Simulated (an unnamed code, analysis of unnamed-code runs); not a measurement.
# Si3N4 (P6_3/m): a line between two N sites for an added hole

Aim: the energy barrier that a trapped hole meets when it moves from one N atom to another one nearby in Si3N4 (P6_3/m). The model is a cell of 56 host atoms.

Main program and level: unnamed code; plane-wave PAW DFT, PBEsol+U; relaxation of all atoms of a supercell at fixed charge in a uniform background; PAW set soft_1.

Report form: the programs' logs are mostly left out.

### 1. The structure

The cell holds 56 atoms: 24 Si and 32 N. Cell: a = 7.624 Å, b = 7.624 Å, c = 11.641 Å, α = 90.0°, β = 90.0°, γ = 120.0°. It derives from Si3N4 (space group P6_3/m). Nearest the centre at fractional (0.332, 0.484, 0.438): Si18 at 1.04 Å, N26 at 1.39 Å, N21 at 1.39 Å, Si19 at 2.09 Å, N27 at 2.47 Å, N41 at 2.47 Å, Si16 at 2.68 Å, Si30 at 2.68 Å.

Structure file:

```xyz
56
Lattice="7.6245 0.0000 0.0000 -3.8122 6.6030 0.0000 0.0000 0.0000 11.6410" Properties=species:S:1:pos:R:3 pbc="T T T"
Si   -1.3768    5.4544    2.1827
Si    2.2124    1.5348    0.7276
Si    4.0352    3.9196    0.7276
Si   -0.2230    2.6834    2.1827
Si    1.5999    5.0681    2.1827
Si    5.1891    1.1485    0.7276
N     0.0000    4.4020    2.1827
N     3.8122    2.2010    0.7276
N     4.8445    4.4239    2.1827
N    -1.4090    6.4074    0.7276
N     2.4413    4.6195    0.7276
N     1.3710    1.9835    2.1827
N    -1.0323    2.1790    0.7276
N     5.2212    0.1956    2.1827
Si   -1.3768    5.4544    5.0929
Si    2.2124    1.5348    3.6378
Si    4.0352    3.9196    3.6378
Si   -0.2230    2.6834    5.0929
Si    1.5999    5.0681    5.0929
Si    5.1891    1.1485    3.6378
N     0.0000    4.4020    5.0929
N     3.8122    2.2010    3.6378
N     4.8445    4.4239    5.0929
N    -1.4090    6.4074    3.6378
N     2.4413    4.6195    3.6378
N     1.3710    1.9835    5.0929
N    -1.0323    2.1790    3.6378
N     5.2212    0.1956    5.0929
Si   -1.3768    5.4544    8.0032
Si    2.2124    1.5348    6.5481
Si    4.0352    3.9196    6.5481
Si   -0.2230    2.6834    8.0032
Si    1.5999    5.0681    8.0032
Si    5.1891    1.1485    6.5481
N     0.0000    4.4020    8.0032
N     3.8122    2.2010    6.5481
N     4.8445    4.4239    8.0032
N    -1.4090    6.4074    6.5481
N     2.4413    4.6195    6.5481
N     1.3710    1.9835    8.0032
N    -1.0323    2.1790    6.5481
N     5.2212    0.1956    8.0032
Si   -1.3768    5.4544   10.9135
Si    2.2124    1.5348    9.4583
Si    4.0352    3.9196    9.4583
Si   -0.2230    2.6834   10.9135
Si    1.5999    5.0681   10.9135
Si    5.1891    1.1485    9.4583
N     0.0000    4.4020   10.9135
N     3.8122    2.2010    9.4583
N     4.8445    4.4239   10.9135
N    -1.4090    6.4074    9.4583
N     2.4413    4.6195    9.4583
N     1.3710    1.9835   10.9135
N    -1.0323    2.1790    9.4583
N     5.2212    0.1956   10.9135
```

Hubbard terms: N p 7.0 eV. They were chosen, not fitted, to curb self-interaction in the shells named, the trial site's among them. The two sites are N26 and N21. The cell's shortest repeat is 7.6 Å.

### 2. The cell without the carrier

The neutral cell is relaxed first, from small random displacements, so that bond lengths and moments with the carrier can be set beside those of a relaxed cell without it.

File neutral.relax/input.yaml:

```yaml
crystal:
  lattice:
    - [7.62445725, 0.0, 0.0]
    - [-3.81222863, 6.60297367, 0.0]
    - [0.0, 0.0, 11.6410231]
  atoms:
    - { symbol: Si, position: [0.232445, 0.826056, 0.1875] }
    - { symbol: Si, position: [0.40639, 0.232445, 0.0625] }
    - { symbol: Si, position: [0.826056, 0.59361, 0.0625] }
    - { symbol: Si, position: [0.173944, 0.40639, 0.1875] }
    - { symbol: Si, position: [0.59361, 0.767555, 0.1875] }
    - { symbol: Si, position: [0.767555, 0.173944, 0.0625] }
    - { symbol: "N", position: [0.333333, 0.666667, 0.1875] }
    - { symbol: "N", position: [0.666667, 0.333333, 0.0625] }
    - { symbol: "N", position: [0.970384, 0.669991, 0.1875] }
    - { symbol: "N", position: [0.300393, 0.970384, 0.0625] }
    - { symbol: "N", position: [0.669991, 0.699607, 0.0625] }
    - { symbol: "N", position: [0.330009, 0.300393, 0.1875] }
    - { symbol: "N", position: [0.029616, 0.330009, 0.0625] }
    - { symbol: "N", position: [0.699607, 0.029616, 0.1875] }
    - { symbol: Si, position: [0.232445, 0.826056, 0.4375] }
    - { symbol: Si, position: [0.40639, 0.232445, 0.3125] }
    - { symbol: Si, position: [0.826056, 0.59361, 0.3125] }
    - { symbol: Si, position: [0.173944, 0.40639, 0.4375] }
    - { symbol: Si, position: [0.59361, 0.767555, 0.4375] }
    - { symbol: Si, position: [0.767555, 0.173944, 0.3125] }
    - { symbol: "N", position: [0.333333, 0.666667, 0.4375] }
    - { symbol: "N", position: [0.666667, 0.333333, 0.3125] }
    - { symbol: "N", position: [0.970384, 0.669991, 0.4375] }
    - { symbol: "N", position: [0.300393, 0.970384, 0.3125] }
    - { symbol: "N", position: [0.669991, 0.699607, 0.3125] }
    - { symbol: "N", position: [0.330009, 0.300393, 0.4375] }
    - { symbol: "N", position: [0.029616, 0.330009, 0.3125] }
    - { symbol: "N", position: [0.699607, 0.029616, 0.4375] }
    - { symbol: Si, position: [0.232445, 0.826056, 0.6875] }
    - { symbol: Si, position: [0.40639, 0.232445, 0.5625] }
    - { symbol: Si, position: [0.826056, 0.59361, 0.5625] }
    - { symbol: Si, position: [0.173944, 0.40639, 0.6875] }
    - { symbol: Si, position: [0.59361, 0.767555, 0.6875] }
    - { symbol: Si, position: [0.767555, 0.173944, 0.5625] }
    - { symbol: "N", position: [0.333333, 0.666667, 0.6875] }
    - { symbol: "N", position: [0.666667, 0.333333, 0.5625] }
    - { symbol: "N", position: [0.970384, 0.669991, 0.6875] }
    - { symbol: "N", position: [0.300393, 0.970384, 0.5625] }
    - { symbol: "N", position: [0.669991, 0.699607, 0.5625] }
    - { symbol: "N", position: [0.330009, 0.300393, 0.6875] }
    - { symbol: "N", position: [0.029616, 0.330009, 0.5625] }
    - { symbol: "N", position: [0.699607, 0.029616, 0.6875] }
    - { symbol: Si, position: [0.232445, 0.826056, 0.9375] }
    - { symbol: Si, position: [0.40639, 0.232445, 0.8125] }
    - { symbol: Si, position: [0.826056, 0.59361, 0.8125] }
    - { symbol: Si, position: [0.173944, 0.40639, 0.9375] }
    - { symbol: Si, position: [0.59361, 0.767555, 0.9375] }
    - { symbol: Si, position: [0.767555, 0.173944, 0.8125] }
    - { symbol: "N", position: [0.333333, 0.666667, 0.9375] }
    - { symbol: "N", position: [0.666667, 0.333333, 0.8125] }
    - { symbol: "N", position: [0.970384, 0.669991, 0.9375] }
    - { symbol: "N", position: [0.300393, 0.970384, 0.8125] }
    - { symbol: "N", position: [0.669991, 0.699607, 0.8125] }
    - { symbol: "N", position: [0.330009, 0.300393, 0.9375] }
    - { symbol: "N", position: [0.029616, 0.330009, 0.8125] }
    - { symbol: "N", position: [0.699607, 0.029616, 0.9375] }
basis:
  ecutwfc: 420
  xc_grid: 2
hamiltonian:
  xc: pbesol
  hubbard:
    sites: [{ species: "N", l: p, u_eff: 7.0 }]
    projectors: ortho-atomic
  pseudopotentials: { kind: paw, paw: { folder: soft_1 }, xc_functional: pbe }
kpoints:
  mp_grid: { grid: [1, 1, 1] }
scf:
  occupations: { method: fermi_dirac, width: 0.01 }
  max_iter: 120
  lower_state_search: "off"
output:
  forces: true
relax:
  f_tol: 0.02
  max_steps: 70
  random_displacement: { amplitude: 0.04, seed: 7373 }
checkpoint:
  write: "../neutral.relax.run"
  compress: false
  write_wavefunctions: true
  write_every: 100000
```

The run is started by

```sh
> dft run input.yaml --threads 4 --pin off --max-ram 9420MiB --backend cpu --events-out ev --progress --plain --runs-dir out
```

The job ended after 13 s (4 threads of Arm Neoverse V2, shared host; peak memory 0.66 GiB; 45 s of CPU time).

The largest displacement from an ideal site is 0.046 Å.

### 3. The hole on the first site

The nearest neighbour or neighbours of the site start displaced and the site's starting moment is changed by the carrier's spin, since a carrier doesn't trap itself in the undistorted lattice.

File A.relax/input.yaml:

```yaml
crystal:
  lattice:
    - [7.62445725, 0.0, 0.0]
    - [-3.81222863, 6.60297367, 0.0]
    - [0.0, 0.0, 11.6410231]
  atoms:
    - { symbol: Si, position: [0.226613, 0.820837, 0.187075] }
    - { symbol: Si, position: [0.406257, 0.22655, 0.062076] }
    - { symbol: Si, position: [0.820895, 0.594764, 0.062075] }
    - { symbol: Si, position: [0.180189, 0.406201, 0.187076] }
    - { symbol: Si, position: [0.594829, 0.774414, 0.187075] }
    - { symbol: Si, position: [0.774474, 0.180128, 0.062076] }
    - { symbol: "N", position: [0.333878, 0.667152, 0.187075] }
    - { symbol: "N", position: [0.667208, 0.333813, 0.06208] }
    - { symbol: "N", position: [0.964735, 0.669113, 0.187074] }
    - { symbol: "N", position: [0.296109, 0.964674, 0.062073] }
    - { symbol: "N", position: [0.669167, 0.704915, 0.062072] }
    - { symbol: "N", position: [0.331915, 0.296048, 0.187075] }
    - { symbol: "N", position: [0.036349, 0.331857, 0.062075] }
    - { symbol: "N", position: [0.704984, 0.036292, 0.187076] }
    - { symbol: Si, position: [0.226613, 0.820839, 0.437075] }
    - { symbol: Si, position: [0.41275, 0.220648, 0.301251] }
    - { symbol: Si, position: [0.820898, 0.594771, 0.312076] }
    - { symbol: Si, position: [0.166839, 0.415438, 0.437074] }
    - { symbol: Si, position: [0.594828, 0.774418, 0.437075] }
    - { symbol: Si, position: [0.774476, 0.180132, 0.312075] }
    - { symbol: "N", position: [0.333877, 0.667152, 0.437075] }
    - { symbol: "N", position: [0.667212, 0.333819, 0.312075] }
    - { symbol: "N", position: [0.964735, 0.669119, 0.437076] }
    - { symbol: "N", position: [0.29611, 0.964674, 0.312074] }
    - { symbol: "N", position: [0.669167, 0.704917, 0.312075] }
    - { symbol: "N", position: [0.331913, 0.296044, 0.437075], spin: 1.0 }
    - { symbol: "N", position: [0.036352, 0.331864, 0.312075] }
    - { symbol: "N", position: [0.704981, 0.036294, 0.437075] }
    - { symbol: Si, position: [0.226609, 0.820833, 0.687076] }
    - { symbol: Si, position: [0.412749, 0.220645, 0.5729] }
    - { symbol: Si, position: [0.820896, 0.594772, 0.562075] }
    - { symbol: Si, position: [0.180185, 0.406194, 0.687075] }
    - { symbol: Si, position: [0.594826, 0.774413, 0.687075] }
    - { symbol: Si, position: [0.774474, 0.180132, 0.562076] }
    - { symbol: "N", position: [0.333874, 0.667147, 0.687076] }
    - { symbol: "N", position: [0.66721, 0.33382, 0.562072] }
    - { symbol: "N", position: [0.964732, 0.66911, 0.687076] }
    - { symbol: "N", position: [0.296109, 0.964674, 0.562077] }
    - { symbol: "N", position: [0.669167, 0.704918, 0.562077] }
    - { symbol: "N", position: [0.331913, 0.296043, 0.687075] }
    - { symbol: "N", position: [0.03635, 0.331861, 0.562075] }
    - { symbol: "N", position: [0.704976, 0.036291, 0.687075] }
    - { symbol: Si, position: [0.226611, 0.820832, 0.937075] }
    - { symbol: Si, position: [0.406255, 0.226545, 0.812075] }
    - { symbol: Si, position: [0.820894, 0.594767, 0.812076] }
    - { symbol: Si, position: [0.180186, 0.406192, 0.937076] }
    - { symbol: Si, position: [0.594827, 0.774411, 0.937074] }
    - { symbol: Si, position: [0.774476, 0.180129, 0.812075] }
    - { symbol: "N", position: [0.333875, 0.667145, 0.937075] }
    - { symbol: "N", position: [0.667208, 0.333814, 0.812076] }
    - { symbol: "N", position: [0.964733, 0.669102, 0.937075] }
    - { symbol: "N", position: [0.296104, 0.964669, 0.812077] }
    - { symbol: "N", position: [0.669171, 0.70492, 0.812075] }
    - { symbol: "N", position: [0.331914, 0.296043, 0.937076] }
    - { symbol: "N", position: [0.03635, 0.331852, 0.812074] }
    - { symbol: "N", position: [0.704982, 0.036291, 0.937075] }
total_charge: 1
basis:
  ecutwfc: 420
  xc_grid: 2
hamiltonian:
  xc: pbesol
  hubbard:
    sites: [{ species: "N", l: p, u_eff: 7.0 }]
    projectors: ortho-atomic
  pseudopotentials: { kind: paw, paw: { folder: soft_1 }, xc_functional: pbe }
kpoints:
  mp_grid: { grid: [1, 1, 1] }
magnetization:
  spin_polarized: true
  initial_magnetization: 1
  spin_locking: { lock_magnetization: hard }
scf:
  occupations: { method: fermi_dirac, width: 0.01 }
  max_iter: 120
  lower_state_search: "off"
output:
  forces: true
relax:
  f_tol: 0.015
  max_steps: 70
  escape_saddle: false
checkpoint:
  write: "../A.relax.run"
  compress: false
  write_wavefunctions: true
  write_every: 100000
```

Wall time 23 s (4 threads); peak memory 0.94 GiB.

The steps of the relaxation:

```tsv
step	energy less that of the first step (eV)	largest force component (eV/Å)
1	0.0000	1.3879
2	-0.1518	0.7500
3	-0.1988	0.0673
4	-0.1997	0.0380
5	-0.1998	0.0047
```

Forces are held to the 2 operations that the run works with; a distortion that breaks them can't arise in this run.

The atoms that moved most (Å):

```tsv
atom	dx	dy	dz	length
Si30	-0.017	0.023	-0.035	0.045
Si16	-0.017	0.023	0.035	0.045
Si18	0.039	0.009	0.000	0.040
Si19	0.013	0.017	0.000	0.022
N21	0.005	0.020	0.000	0.021
N39	-0.005	-0.018	-0.009	0.021
N25	-0.005	-0.018	0.009	0.021
Si2	0.002	-0.002	-0.020	0.021
```

The moves above count from the input, in which the site's nearest neighbours were already displaced; the distances below compare with the cell without the carrier.

Distances from N26 without and with the hole:

```tsv
atom	without (Å)	with (Å)
Si18	1.74	1.86
Si16	1.74	1.84
Si30	1.74	1.84
N24	2.81	2.80
N38	2.81	2.80
N27	2.81	2.80
N41	2.81	2.80
```

The largest changes of the moments are 0.64 μB on N26, 0.01 μB on N24 and 0.01 μB on N38. The largest part sits on the chosen site.

### 4. The hole on the second site

The same start is made on the second site, to get the end of the hop.

B.relax/input.yaml, as its differences from A.relax/input.yaml of step 3:

```diff
@@ -20,9 +20,9 @@
     - { symbol: "N", position: [0.704984, 0.036292, 0.187076] }
-    - { symbol: Si, position: [0.226613, 0.820839, 0.437075] }
-    - { symbol: Si, position: [0.41275, 0.220648, 0.301251] }
+    - { symbol: Si, position: [0.217765, 0.834621, 0.437075] }
+    - { symbol: Si, position: [0.40626, 0.226554, 0.312075] }
     - { symbol: Si, position: [0.820898, 0.594771, 0.312076] }
-    - { symbol: Si, position: [0.166839, 0.415438, 0.437074] }
-    - { symbol: Si, position: [0.594828, 0.774418, 0.437075] }
+    - { symbol: Si, position: [0.166413, 0.383634, 0.437074] }
+    - { symbol: Si, position: [0.617396, 0.783353, 0.437075] }
     - { symbol: Si, position: [0.774476, 0.180132, 0.312075] }
-    - { symbol: "N", position: [0.333877, 0.667152, 0.437075] }
+    - { symbol: "N", position: [0.333877, 0.667152, 0.437075], spin: 1.0 }
     - { symbol: "N", position: [0.667212, 0.333819, 0.312075] }
@@ -31,3 +31,3 @@
     - { symbol: "N", position: [0.669167, 0.704917, 0.312075] }
-    - { symbol: "N", position: [0.331913, 0.296044, 0.437075], spin: 1.0 }
+    - { symbol: "N", position: [0.331913, 0.296044, 0.437075] }
     - { symbol: "N", position: [0.036352, 0.331864, 0.312075] }
@@ -35,3 +35,3 @@
     - { symbol: Si, position: [0.226609, 0.820833, 0.687076] }
-    - { symbol: Si, position: [0.412749, 0.220645, 0.5729] }
+    - { symbol: Si, position: [0.406259, 0.226552, 0.562076] }
     - { symbol: Si, position: [0.820896, 0.594772, 0.562075] }
@@ -89,3 +89,3 @@
 checkpoint:
-  write: "../A.relax.run"
+  write: "../B.relax.run"
   compress: false
```

The job ended after 21 s (4 threads; peak memory 0.95 GiB).

Distances from N21 without and with the hole:

```tsv
atom	without (Å)	with (Å)
Si15	1.73	1.85
Si19	1.73	1.85
Si18	1.73	1.85
N28	2.82	2.84
N23	2.82	2.84
N26	2.82	2.84
N24	2.83	2.83
N27	2.83	2.83
N38	2.83	2.83
N39	2.83	2.83
```

The largest changes of the moments are 0.65 μB on N21, 0.02 μB on N7 and 0.02 μB on N35. The largest part sits on the chosen site.

(Continued in part 2 of 2.)

[Logs are printed without paths, hosts, clocks, repeated set-up lines and the standing remarks that a program may print on its own settings, such as how far it seeks lower states.]

[Hosts, paths, dates, database ids (printed as entryN), source tags and the programs' standing remarks are cut or masked in the printed files.]
